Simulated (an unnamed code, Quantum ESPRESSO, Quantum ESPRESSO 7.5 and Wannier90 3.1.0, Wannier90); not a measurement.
# straight chain of alternating Ag and O, spacing 1.80 Å: Wannier functions and conductance

How many channels does the wire offer, and does a small Wannier basis get them right? The wire: straight chain of alternating Ag and O, spacing 1.80 Å.

Calculated with Quantum ESPRESSO 7.5 and Wannier90 3.1.0; plane-wave DFT, PBE, PseudoDojo norm-conserving pseudopotentials (cross-check by the unnamed code with PAW datasets).

## Step 1: Starting point

The cell holds 2 atoms: 1 Ag and 1 O. Cell: a = 8.000 Å, b = 8.000 Å, c = 3.608 Å, α = 90.0°, β = 90.0°, γ = 90.0°. Vacuum lies along a and b. The structure's axis is c.

This run has no spin polarisation although its electron count is odd. A spin-polarised state was not tried and may lie lower.

## Step 2: Self-consistent run

scf.in

```
&control
  prefix = 'scf'
  outdir = './out'
  pseudo_dir = './pseudo'
  calculation = 'scf'
  tprnfor = .true.
/
&system
  ibrav = 0
  nat = 2
  ntyp = 2
  ecutwfc = 74
  ecutrho = 296
  occupations = 'smearing'
  smearing = 'mv'
  degauss = 0.005
/
&electrons
  conv_thr = 1e-07
  mixing_beta = 0.4
  electron_maxstep = 120
  mixing_mode = 'local-TF'
/
ATOMIC_SPECIES
  Ag  107.8682  Ag.dojo-sr-pbe-0.4.1-standard.upf
  O   15.9990  O.dojo-sr-pbe-0.4.1-standard.upf
CELL_PARAMETERS angstrom
  8.00000000000000 0.00000000000000 0.00000000000000
  0.00000000000000 8.00000000000000 0.00000000000000
  0.00000000000000 0.00000000000000 3.60820000000000
ATOMIC_POSITIONS crystal
  Ag  0.000000000000 0.000000000000 0.000000000000
  O   0.000000000000 0.000000000000 0.500000000000
K_POINTS automatic
  1 1 20 0 0 0
```

Command:

```console
OMP_NUM_THREADS=1 mpirun -n 2 pw.x -nk 1 -in scf.in > scf.out
```

Log:

```text
Program PWSCF v.7.5 starts
[citation notice left out]

     Parallel version (MPI & OpenMP), running on       2 processor cores
     Number of MPI processes:                 2
     Threads/MPI process:                     1

     MPI processes distributed on     1 nodes
[...]
Current dimensions of program PWSCF are:
     Max number of different atomic species (ntypx) = 10
     Max number of k-points (npk) =  40000
     Max angular momentum in pseudopotentials (lmaxx) =  4
     Message from routine setup:
     using ibrav=0 with symmetry is DISCOURAGED, use correct ibrav instead

     R & G space division:  proc/nbgrp/npool/nimage =       2
     Subspace diagonalization in iterative solution of the eigenvalue problem:
     a serial algorithm will be used

     Parallelization info
     --------------------
     sticks:   dense  smooth     PW     G-vecs:    dense   smooth      PW
     Min        2692    2692    740                67054    67054    9788
     Max        2693    2693    741                67055    67055    9791
     Sum        5385    5385   1481               134109   134109   19579

     Using Slab Decomposition

     bravais-lattice index     =            0
     lattice parameter (alat)  =      15.1178  a.u.
     unit-cell volume          =    1558.3578 (a.u.)^3
     number of atoms/cell      =            2
     number of atomic types    =            2
     number of electrons       =        25.00
     number of Kohn-Sham states=           17
     kinetic-energy cutoff     =      74.0000  Ry
     charge density cutoff     =     296.0000  Ry
     scf convergence threshold =      1.0E-07
     mixing beta               =       0.4000
     number of iterations used =            8  local-TF  mixing
     Exchange-correlation= PBE
                           (   1   4   3   4   0   0   0)

     celldm(1)=  15.117809  celldm(2)=   0.000000  celldm(3)=   0.000000
     celldm(4)=   0.000000  celldm(5)=   0.000000  celldm(6)=   0.000000

     crystal axes: (cart. coord. in units of alat)
               a(1) = (   1.000000   0.000000   0.000000 )
               a(2) = (   0.000000   1.000000   0.000000 )
               a(3) = (   0.000000   0.000000   0.451025 )

     reciprocal axes: (cart. coord. in units 2 pi/alat)
               b(1) = (  1.000000  0.000000  0.000000 )
               b(2) = (  0.000000  1.000000  0.000000 )
               b(3) = (  0.000000  0.000000  2.217172 )

     PseudoPot. # 1 for Ag read from file:
     ./pseudo/Ag.dojo-sr-pbe-0.4.1-standard.upf
     Pseudo is Norm-conserving + core correction, Zval = 19.0
     Generated using ONCVPSP code by D. R. Hamann
     Using radial grid of 1538 points,  6 beta functions with:
                l(1) =   0
                l(2) =   0
                l(3) =   1
                l(4) =   1
                l(5) =   2
                l(6) =   2

     PseudoPot. # 2 for O  read from file:
     ./pseudo/O.dojo-sr-pbe-0.4.1-standard.upf
     Pseudo is Norm-conserving + core correction, Zval =  6.0
     Generated using ONCVPSP code by D. R. Hamann
     Using radial grid of  936 points,  5 beta functions with:
                l(1) =   0
                l(2) =   0
                l(3) =   1
                l(4) =   1
                l(5) =   2

     atomic species   valence    mass     pseudopotential
     Ag               19.00   107.86820     Ag( 1.00)
     O                 6.00    15.99900     O ( 1.00)

     16 Sym. Ops., with inversion, found

   Cartesian axes

     site n.     atom                  positions (alat units)
         1        Ag     tau(   1) = (   0.0000000   0.0000000   0.0000000  )
         2        O      tau(   2) = (   0.0000000   0.0000000   0.2255125  )

     number of k points=    11  Marzari-Vanderbilt smearing, width (Ry)=  0.0050
                       cart. coord. in units 2pi/alat
        k(    1) = (   0.0000000   0.0000000   0.0000000), wk =   0.1000000
        k(    2) = (   0.0000000   0.0000000   0.1108586), wk =   0.2000000
        k(    3) = (   0.0000000   0.0000000   0.2217172), wk =   0.2000000
        k(    4) = (   0.0000000   0.0000000   0.3325758), wk =   0.2000000
        k(    5) = (   0.0000000   0.0000000   0.4434344), wk =   0.2000000
        k(    6) = (   0.0000000   0.0000000   0.5542930), wk =   0.2000000
        k(    7) = (   0.0000000   0.0000000   0.6651516), wk =   0.2000000
        k(    8) = (   0.0000000   0.0000000   0.7760102), wk =   0.2000000
        k(    9) = (   0.0000000   0.0000000   0.8868688), wk =   0.2000000
        k(   10) = (   0.0000000   0.0000000   0.9977274), wk =   0.2000000
        k(   11) = (   0.0000000   0.0000000  -1.1085860), wk =   0.1000000

     Dense  grid:   134109 G-vectors     FFT dimensions: (  90,  90,  40)

     Estimated max dynamical RAM per process >     102.71 MB

     Estimated total dynamical RAM >     205.42 MB

     Initial potential from superposition of free atoms

     starting charge      24.9995, renormalised to      25.0000

     negative rho (up, down):  7.444E-07 0.000E+00
     Starting wfcs are   14 randomized atomic wfcs +    3 random wfcs

     total cpu time spent up to now is        2.7 secs

     per-process dynamical memory:    61.5 Mb

     Self-consistent Calculation

     iteration #  1     ecut=    74.00 Ry     beta= 0.40
     Davidson diagonalization with overlap
     ethr =  1.00E-02,  avg # of iterations =  6.3

     negative rho (up, down):  3.196E-07 0.000E+00

     total cpu time spent up to now is       11.4 secs

     total energy              =    -342.82599057 Ry
     estimated scf accuracy    <       0.87440226 Ry

     iteration #  2     ecut=    74.00 Ry     beta= 0.40
[...]
negative rho (up, down):  2.792E-06 0.000E+00

[...]
total energy              =    -342.84818099 Ry
     estimated scf accuracy    <       0.12583883 Ry

     iteration #  3     ecut=    74.00 Ry     beta= 0.40
[...]
negative rho (up, down):  3.873E-07 0.000E+00

[...]
total energy              =    -342.86140816 Ry
     estimated scf accuracy    <       0.00957110 Ry

     iteration #  4     ecut=    74.00 Ry     beta= 0.40
[...]
negative rho (up, down):  1.413E-06 0.000E+00

[...]
total energy              =    -342.86053811 Ry
     estimated scf accuracy    <       0.00303846 Ry

     iteration #  5     ecut=    74.00 Ry     beta= 0.40
[...]
negative rho (up, down):  3.107E-06 0.000E+00

[...]
total energy              =    -342.86084897 Ry
     estimated scf accuracy    <       0.00025797 Ry

     iteration #  6     ecut=    74.00 Ry     beta= 0.40
[...]
negative rho (up, down):  1.300E-05 0.000E+00

[...]
total energy              =    -342.86082864 Ry
     estimated scf accuracy    <       0.00007206 Ry

     iteration #  7     ecut=    74.00 Ry     beta= 0.40
[...]
negative rho (up, down):  3.461E-04 0.000E+00

[...]
total energy              =    -342.86081213 Ry
     estimated scf accuracy    <       0.00001357 Ry

     iteration #  8     ecut=    74.00 Ry     beta= 0.40
[...]
negative rho (up, down):  4.256E-04 0.000E+00

[...]
total energy              =    -342.86081976 Ry
     estimated scf accuracy    <       0.00000525 Ry

     iteration #  9     ecut=    74.00 Ry     beta= 0.40
[...]
negative rho (up, down):  6.393E-04 0.000E+00

[...]
total energy              =    -342.86081476 Ry
     estimated scf accuracy    <       0.00000152 Ry

     iteration # 10     ecut=    74.00 Ry     beta= 0.40
[...]
negative rho (up, down):  6.439E-04 0.000E+00

[...]
total energy              =    -342.86081145 Ry
     estimated scf accuracy    <       0.00000023 Ry

     iteration # 11     ecut=    74.00 Ry     beta= 0.40
[...]
End of self-consistent calculation

          k = 0.0000 0.0000 0.0000 ( 16771 PWs)   bands (ev):

   -95.2672 -59.0756 -58.5602 -58.5602 -22.1919  -7.3651  -7.3651  -7.0847
    -6.9738  -6.9733  -6.3360  -6.3360  -6.3052  -0.1328   1.9902   1.9902
     2.5636

          k = 0.0000 0.0000 0.1109 ( 16735 PWs)   bands (ev):

   -95.2671 -59.0758 -58.5602 -58.5602 -22.1689  -7.5074  -7.5074  -7.4823
    -6.9729  -6.9724  -6.1691  -6.1691  -5.9903  -0.0557   2.0081   2.0081
     2.6109

          k = 0.0000 0.0000 0.2217 ( 16775 PWs)   bands (ev):

   -95.2671 -59.0765 -58.5602 -58.5602 -22.1009  -8.1640  -7.7949  -7.7949
    -6.9703  -6.9699  -5.8095  -5.8095  -5.5457   0.1617   2.0606   2.0606
     2.7537

          k = 0.0000 0.0000 0.3326 ( 16791 PWs)   bands (ev):

   -95.2671 -59.0777 -58.5601 -58.5601 -21.9919  -8.9002  -8.1022  -8.1022
    -6.9663  -6.9659  -5.3865  -5.3865  -5.1687   0.4826   2.1448   2.1448
     2.9916

          k = 0.0000 0.0000 0.4434 ( 16807 PWs)   bands (ev):

   -95.2671 -59.0791 -58.5600 -58.5600 -21.8486  -9.6357  -8.3901  -8.3901
    -6.9612  -6.9609  -4.9465  -4.9465  -4.8697   0.8621   2.2556   2.2557
     3.3189

          k = 0.0000 0.0000 0.5543 ( 16791 PWs)   bands (ev):

   -95.2671 -59.0806 -58.5599 -58.5599 -21.6809 -10.3349  -8.6443  -8.6443
    -6.9555  -6.9552  -4.6373  -4.5141  -4.5141   1.2652   2.3854   2.3854
     3.6416

[...]
the Fermi energy is    -3.5790 ev

     WARNING: integrated charge=    25.00472768, expected=    25.00000000

!    total energy              =    -342.86081573 Ry
     estimated scf accuracy    <       0.00000001 Ry
     smearing contrib. (-TS)   =       0.00001943 Ry
     internal energy E=F+TS    =    -342.86083515 Ry

     The total energy is F=E-TS. E is the sum of the following terms:
     one-electron contribution =    -528.02396089 Ry
     hartree contribution      =     262.42689460 Ry
     xc contribution           =     -54.43783066 Ry
     ewald contribution        =     -22.82593819 Ry

     convergence has been achieved in  11 iterations

     Forces acting on atoms (cartesian axes, Ry/au):

     atom    1 type  1   force =     0.00000000    0.00000000    0.00000000
     atom    2 type  2   force =     0.00000000    0.00000000    0.00000000

     Total force =     0.000000     Total SCF correction =     0.000000

[...]
=------------------------------------------------------------------------------=
   JOB DONE.
=------------------------------------------------------------------------------=
```

Run time: 82 s. Hardware: 2 MPI ranks of Arm Neoverse N1, shared host; peak memory 0.3 GiB.

Read from the output:

* free energy: -4664.8590 eV
* Fermi energy: -3.579 eV

The program's own clock; routines nest. Time by routine:

| routine | wall time (s) | calls |
| --- | --- | --- |
| PWSCF | 81.5 | 1 |
| electrons | 78.29 | 1 |
| c_bands | 53.13 | 11 |
| cegterg | 51.43 | 121 |
| fftw | 48.76 | 12203 |
| h_psi | 47.64 | 491 |
| vloc_psi | 44.54 | 491 |
| mix_rho | 13.59 | 11 |
| sum_band | 10.18 | 11 |
| ffts | 7.5 | 1241 |
| init_run | 2.53 | 1 |
| wfcinit | 2.04 | 1 |
| calbec | 1.74 | 535 |
| h_psi:calbec | 1.54 | 491 |

The run needed 11 iterations to bring the estimated error under 1e-07 Ry.

## Step 3: Full uniform mesh without symmetry

Wannier90 needs the states on a whole uniform mesh, listed point by point, without symmetry.

nscf.in is the input of step 2 with these lines changed:

```diff
@@ -1,7 +1,6 @@
 &control
-  prefix = 'scf'
+  prefix = 'nscf'
   outdir = './out'
   pseudo_dir = './pseudo'
-  calculation = 'scf'
-  tprnfor = .true.
+  calculation = 'nscf'
 /
@@ -16,5 +15,8 @@
   degauss = 0.005
+  nosym = .true.
+  noinv = .true.
+  nbnd = 28
 /
 &electrons
-  conv_thr = 1e-07
+  conv_thr = 1e-09
   mixing_beta = 0.4
@@ -22,2 +24,3 @@
   mixing_mode = 'local-TF'
+  diago_full_acc = .true.
 /
@@ -33,3 +36,13 @@
   O   0.000000000000 0.000000000000 0.500000000000
-K_POINTS automatic
-  1 1 20 0 0 0
+K_POINTS crystal
+10
+  0.0000000000 0.0000000000 0.0000000000 0.1
+  0.0000000000 0.0000000000 0.1000000000 0.1
+  0.0000000000 0.0000000000 0.2000000000 0.1
+  0.0000000000 0.0000000000 0.3000000000 0.1
+  0.0000000000 0.0000000000 0.4000000000 0.1
+  0.0000000000 0.0000000000 0.5000000000 0.1
+  0.0000000000 0.0000000000 0.6000000000 0.1
+  0.0000000000 0.0000000000 0.7000000000 0.1
+  0.0000000000 0.0000000000 0.8000000000 0.1
+  0.0000000000 0.0000000000 0.9000000000 0.1
```

Command:

```console
cp -r out/scf.save out/nscf.save
cp out/scf.xml out/nscf.xml
OMP_NUM_THREADS=1 mpirun -n 2 pw.x -nk 1 -in nscf.in > nscf.out
```

Log:

```text
[banner, memory and clock lines left out]
Program PWSCF v.7.5 starts
[citation notice left out]

[...]
bravais-lattice index     =            0
     lattice parameter (alat)  =      15.1178  a.u.
     unit-cell volume          =    1558.3578 (a.u.)^3
     number of atoms/cell      =            2
     number of atomic types    =            2
     number of electrons       =        25.00
     number of Kohn-Sham states=           28
     kinetic-energy cutoff     =      74.0000  Ry
     charge density cutoff     =     296.0000  Ry
     Exchange-correlation= PBE
                           (   1   4   3   4   0   0   0)

[...]
PseudoPot. # 1 for Ag read from file:
     ./pseudo/Ag.dojo-sr-pbe-0.4.1-standard.upf
     Pseudo is Norm-conserving + core correction, Zval = 19.0
     Generated using ONCVPSP code by D. R. Hamann
     Using radial grid of 1538 points,  6 beta functions with:
                l(1) =   0
                l(2) =   0
                l(3) =   1
                l(4) =   1
                l(5) =   2
                l(6) =   2

     PseudoPot. # 2 for O  read from file:
     ./pseudo/O.dojo-sr-pbe-0.4.1-standard.upf
     Pseudo is Norm-conserving + core correction, Zval =  6.0
     Generated using ONCVPSP code by D. R. Hamann
     Using radial grid of  936 points,  5 beta functions with:
                l(1) =   0
                l(2) =   0
                l(3) =   1
                l(4) =   1
                l(5) =   2

     atomic species   valence    mass     pseudopotential
     Ag               19.00   107.86820     Ag( 1.00)
     O                 6.00    15.99900     O ( 1.00)

     No symmetry found

[...]
number of k points=    10  Marzari-Vanderbilt smearing, width (Ry)=  0.0050
[...]
Dense  grid:   134109 G-vectors     FFT dimensions: (  90,  90,  40)

     The potential is recalculated from file :
     ./out/nscf.save/charge-density

     Starting wfcs are   14 randomized atomic wfcs +   14 random wfcs

     Band Structure Calculation
     Davidson diagonalization with overlap

     ethr =  4.00E-12,  avg # of iterations = 64.5

     End of band structure calculation

          k = 0.0000 0.0000 0.0000 ( 16771 PWs)   bands (ev):

   -95.2687 -59.0769 -58.5617 -58.5617 -22.1928  -7.3662  -7.3662  -7.0856
    -6.9749  -6.9745  -6.3369  -6.3369  -6.3064  -0.1496   1.9735   1.9735
     2.5618   2.8660   4.6264   4.9333   4.9333   5.3487   8.7983   8.7983
     8.9181   9.3022  10.6918  11.1676

          k = 0.0000 0.0000 0.2217 ( 16775 PWs)   bands (ev):

   -95.2687 -59.0779 -58.5616 -58.5616 -22.1019  -8.1650  -7.7959  -7.7959
    -6.9715  -6.9710  -5.8105  -5.8105  -5.5470   0.1432   2.0444   2.0444
     2.7553   2.9787   4.7353   5.0250   5.0250   5.4765   8.6739   8.7470
     8.7470   9.0177  10.1266  10.8923

[...]
the Fermi energy is    -3.4995 ev
     (compare with:    -3.5790 eV, computed in scf)

[...]
```

Wall time 80 s (2 MPI ranks); peak memory 0.16 GiB.

This step gave:

```
Fermi energy : -3.499 eV
```

The program's own clock; routines nest. Time by routine:

| routine | wall time (s) | calls |
| --- | --- | --- |
| PWSCF | 78.98 | 1 |
| electrons | 78.35 | 1 |
| c_bands | 78.34 | 1 |
| cegterg | 75.36 | 38 |
| h_psi | 62.93 | 693 |
| vloc_psi | 58.88 | 693 |
| fftw | 54.05 | 13914 |
| add_vuspsi | 1.88 | 693 |
| h_psi:calbec | 1.85 | 693 |
| calbec | 1.85 | 693 |
| cdiaghg | 0.72 | 655 |
| init_run | 0.44 | 1 |
| g_psi | 0.44 | 645 |
| hinit0 | 0.21 | 1 |

(Part 1 of 5 ends here.)

[Logs are printed without paths, hosts, clocks, repeated set-up lines and the standing remarks that a program may print on its own settings, such as how far it seeks lower states.]

[Hosts, paths, dates, database ids (printed as entryN), source tags and the programs' standing remarks are cut or masked in the printed files.]

[Maps of the electrostatic potential energy from the unnamed code leave out the sawtooth potential of an applied field or a dipole correction, so their vacuum need not be flat; planar profiles and work functions include it.]
